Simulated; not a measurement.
# bond stretched by 2.5 Å, between Pt atomic chains under bias, part 2 of 2

Aim: the current at finite bias, with the potential solved under it.

DFT PBE, plane waves, PAW; current against voltage, self-consistent under bias.

So far: Set-up; The sweep under bias.

### Step 2. The sweep under bias (continued)

Table of Hartree potential energy less that at 0 V, planar mean by z:

| z (Å) | 0.3 V (eV) | 0.6 V (eV) | 1 V (eV) | 1.5 V (eV) |
| --- | --- | --- | --- | --- |
| 90 | 0.0465 | 0.0936 | 0.157 | 0.238 |
| 95 | 0.145 | 0.290 | 0.484 | 0.726 |
| 100 | 0.150 | 0.300 | 0.500 | 0.750 |
| 105 | 0.148 | 0.297 | 0.497 | 0.746 |
| 110 | 0.147 | 0.295 | 0.492 | 0.739 |
| 115 | 0.145 | 0.291 | 0.486 | 0.730 |
| 120 | 0.144 | 0.289 | 0.482 | 0.725 |
| 125 | 0.146 | 0.291 | 0.485 | 0.729 |
| 130 | 0.143 | 0.287 | 0.479 | 0.722 |
| 135 | 0.0425 | 0.0868 | 0.148 | 0.231 |
| 140 | -0.138 | -0.278 | -0.465 | -0.700 |
| 145 | -0.146 | -0.293 | -0.489 | -0.737 |
| 150 | -0.146 | -0.294 | -0.492 | -0.741 |
| 155 | -0.145 | -0.293 | -0.490 | -0.739 |
| 160 | -0.147 | -0.295 | -0.493 | -0.741 |
| 165 | -0.148 | -0.296 | -0.494 | -0.743 |
| 170 | -0.148 | -0.296 | -0.494 | -0.743 |
| 175 | -0.147 | -0.293 | -0.488 | -0.733 |
| 180 | -0.0725 | -0.144 | -0.239 | -0.358 |

The electron density less that at 0 V, planar mean (0.3 V) oscillates, so the rows of the table below give means over windows of 5 Å about each position, cut where the curve ends. Its first 14 maxima inside the range that stand out by 2 % of the span (Å: e/Å³): 94.0: 6.8e-5, 97.0: 4.8e-6, 104.3: 5.0e-6, 106.4: 6.1e-6, 109.1: 6.1e-6, 111.6: 7.8e-6, 113.7: 8.3e-6, 117.0: 1.4e-5, 119.2: 2.9e-6, 120.8: 2.4e-5, 121.7: 2.1e-5, 123.3: -5.7e-6, 125.3: 1.6e-5, 130.2: 3.0e-5. Its first 14 minima: 96.4: -6.9e-6, 100.8: -5.5e-6, 105.6: -8.2e-6, 108.1: -1.0e-5, 110.6: -1.0e-5, 112.9: -1.4e-5, 115.4: -1.8e-5, 118.8: -2.5e-5, 119.8: -1.8e-5, 121.2: -8.8e-7, 122.6: -2.1e-5, 123.6: -1.9e-5, 127.1: -3.0e-5, 130.9: -1.7e-5.

Table of electron density less that at 0 V, planar mean by z; means over each step:

| z (Å) | 0.3 V (e/Å³) | 0.6 V (e/Å³) | 1 V (e/Å³) | 1.5 V (e/Å³) |
| --- | --- | --- | --- | --- |
| 90 | 6.6e-7 | 1.4e-6 | 2.7e-6 | 4.8e-6 |
| 95 | 2.4e-5 | 4.8e-5 | 8.0e-5 | 1.2e-4 |
| 100 | 1.5e-6 | 3.0e-6 | 5.0e-6 | 7.4e-6 |
| 105 | 6.7e-7 | 1.2e-6 | 2.0e-6 | 3.1e-6 |
| 110 | 2.2e-7 | 4.5e-7 | 7.7e-7 | 4.8e-7 |
| 115 | -2.8e-8 | 2.1e-7 | 6.4e-7 | 7.4e-7 |
| 120 | 5.0e-7 | 1.7e-6 | 3.4e-6 | 6.7e-6 |
| 125 | -2.7e-6 | -5.9e-6 | -9.9e-6 | -1.5e-5 |
| 130 | 3.7e-6 | 6.6e-6 | 1.0e-5 | 1.3e-5 |
| 135 | 2.9e-5 | 6.0e-5 | 1.0e-4 | 1.6e-4 |
| 140 | -3.3e-5 | -6.6e-5 | -1.1e-4 | -1.7e-4 |
| 145 | 5.3e-8 | -1.3e-7 | -1.1e-6 | -1.3e-6 |
| 150 | 1.5e-6 | 2.9e-6 | 4.6e-6 | 5.5e-6 |
| 155 | -1.4e-6 | -3.1e-6 | -4.0e-6 | -4.6e-6 |
| 160 | 2.0e-7 | 6.4e-7 | 5.5e-7 | 1.1e-7 |
| 165 | 2.6e-7 | 8.9e-7 | 1.9e-6 | 2.8e-6 |
| 170 | -3.9e-8 | -3.7e-7 | -1.3e-6 | -2.3e-6 |
| 175 | -2.0e-5 | -4.1e-5 | -6.8e-5 | -1.0e-4 |
| 180 | -5.5e-6 | -1.1e-5 | -1.8e-5 | -2.7e-5 |

By hand: at 1.5 V the window reaches from -0.75 to 0.75 eV, and the mean transmission a spin over it is 0.0611. With sharp Fermi edges I = G0 × V × T̄ = 77.48 μS × 1.5 V × 0.0611 = 7.10 μA, against 7.11 μA from the program at 300 K.

The zero-bias conductance is 0.0818 G₀; current over voltage goes 0.0801 at +0.3 V, 0.0738 at +0.6 V, 0.0661 at +1 V and 0.0612 at +1.5 V in the same unit. The leads' misfit reaches 65 meV.

### Step 3. The sweep under bias

This step: DFT PBE, plane waves, PAW; current against voltage, self-consistent under bias; changed: basis.ecutwfc = "40 Ry/bohr", scf.max_iter = 80.

The input of the bias sweep is made doubtful on purpose.

input.yaml reads:

```yaml
crystal:
  lattice:
    - [6.0, 0.0, 0.0]
    - [0.0, 6.0, 0.0]
    - [0.0, 0.0, 95.04]
  atoms:
    - { symbol: Pt, position: [0.5, 0.5, 0.0], spin: 0.6 }
    - { symbol: Pt, position: [0.5, 0.5, 0.025042088], spin: 0.6 }
    - { symbol: Pt, position: [0.5, 0.5, 0.050084175], spin: 0.6 }
    - { symbol: Pt, position: [0.5, 0.5, 0.075126263], spin: 0.6 }
    - { symbol: Pt, position: [0.5, 0.5, 0.10016835], spin: 0.6 }
    - { symbol: Pt, position: [0.5, 0.5, 0.125210438], spin: 0.6 }
    - { symbol: Pt, position: [0.5, 0.5, 0.150252525], spin: 0.6 }
    - { symbol: Pt, position: [0.5, 0.5, 0.175294613], spin: 0.6 }
    - { symbol: Pt, position: [0.5, 0.5, 0.2003367], spin: 0.6 }
    - { symbol: Pt, position: [0.5, 0.5, 0.225378788], spin: 0.6 }
    - { symbol: Pt, position: [0.5, 0.5, 0.250420875], spin: 0.6 }
    - { symbol: Pt, position: [0.5, 0.5, 0.275462963], spin: 0.6 }
    - { symbol: Pt, position: [0.5, 0.5, 0.300505051], spin: 0.6 }
    - { symbol: Pt, position: [0.5, 0.5, 0.325547138], spin: 0.6 }
    - { symbol: Pt, position: [0.5, 0.5, 0.350589226], spin: 0.6 }
    - { symbol: Pt, position: [0.5, 0.5, 0.375631313], spin: 0.6 }
    - { symbol: Pt, position: [0.5, 0.5, 0.400673401], spin: 0.6 }
    - { symbol: Pt, position: [0.5, 0.5, 0.452020202], spin: 0.6 }
    - { symbol: Pt, position: [0.5, 0.5, 0.47706229], spin: 0.6 }
    - { symbol: Pt, position: [0.5, 0.5, 0.502104377], spin: 0.6 }
    - { symbol: Pt, position: [0.5, 0.5, 0.527146465], spin: 0.6 }
    - { symbol: Pt, position: [0.5, 0.5, 0.552188552], spin: 0.6 }
    - { symbol: Pt, position: [0.5, 0.5, 0.57723064], spin: 0.6 }
    - { symbol: Pt, position: [0.5, 0.5, 0.602272727], spin: 0.6 }
    - { symbol: Pt, position: [0.5, 0.5, 0.627314815], spin: 0.6 }
    - { symbol: Pt, position: [0.5, 0.5, 0.652356902], spin: 0.6 }
    - { symbol: Pt, position: [0.5, 0.5, 0.67739899], spin: 0.6 }
    - { symbol: Pt, position: [0.5, 0.5, 0.702441077], spin: 0.6 }
    - { symbol: Pt, position: [0.5, 0.5, 0.727483165], spin: 0.6 }
    - { symbol: Pt, position: [0.5, 0.5, 0.752525253], spin: 0.6 }
    - { symbol: Pt, position: [0.5, 0.5, 0.77756734], spin: 0.6 }
    - { symbol: Pt, position: [0.5, 0.5, 0.802609428], spin: 0.6 }
    - { symbol: Pt, position: [0.5, 0.5, 0.827651515], spin: 0.6 }
    - { symbol: Pt, position: [0.5, 0.5, 0.852693603], spin: 0.6 }
magnetization:
  spin_polarized: true
kpoints:
  mp_grid: { grid: [1, 1, 1] }
scf:
  occupations: { method: fermi_dirac, width: 0.1 }
  max_iter: 80
hamiltonian:
  xc: pbe
output:
  current_voltage:
    leads: [[10, 11], [22, 23]]
    bias: [0.3, 0.6, 1.0, 1.5]
    electrode_ends: [16, 17]
    kmesh: [1, 1]
  write_potential: true
  write_density: true
  volumetric_format: npy
basis:
  ecutwfc: "40 Ry/bohr"
```

Started as:

```bash
dft run input.yaml --threads 4 --pin off --max-ram 16384MiB --backend cpu --events-out ev --progress --plain --runs-dir out
```

Numbers of over 12 decimals in the logs are rounded to 6 here.

The program printed:

```text
Error: YAML parse error: error: line 60 column 12: unknown unit factor `Ry/bohr`
  --> <input>:60:12
   |
58 |   volumetric_format: npy
59 | basis:
60 |   ecutwfc: "40 Ry/bohr"
   |            ^ unknown unit factor `Ry/bohr`
```

Wall time 0.03 s (4 threads of Arm Neoverse V1, shared host); peak memory 0.023 GiB.

The program refused the input before any cycle.

The program's message: “Error: YAML parse error: error: line 60 column 12: unknown unit factor `Ry/bohr`”

The change that led to it: basis.ecutwfc = "40 Ry/bohr".

### Step 4. Outcome

| Quantity | Value |
| --- | --- |
| conductance at zero bias | 0.0818 G₀ |
| current at +0.3 V | 1.86 μA |
| current at +0.6 V | 3.43 μA |
| current at +1 V | 5.12 μA |
| current at +1.5 V | 7.11 μA |

The junction conducts 0.0818 G₀ at zero bias and carries 7.11 μA at 1.50 V. At 1.50 V the current is 0.75 times what the zero-bias conductance would give; over all biases of the sweep that ratio lies between 0.75 and 0.98. Of the 1.50 V, 1.46 V drops at the junction and the rest at the reservoirs. The leads' misfit reaches 65 meV, above the few hundredths of an eV that the manual allows, so the currents are rough. A wire screens slowly, so the current depends on the leads' length and the box width; neither was converged here. Transport is coherent and elastic here: the atoms are frozen, so scattering by vibrations plays no part. Spin-orbit coupling is left out, which matters for the bands of heavy atoms. A cutoff under the files' recommended one was taken to save time; its effect on T(E) was not tested here.

[Logs are printed without paths, hosts, clocks, repeated set-up lines and the standing remarks that a program may print on its own settings, such as how far it seeks lower states.]

[Hosts, paths, dates, database ids (printed as entryN), source tags and the programs' standing remarks are cut or masked in the printed files.]
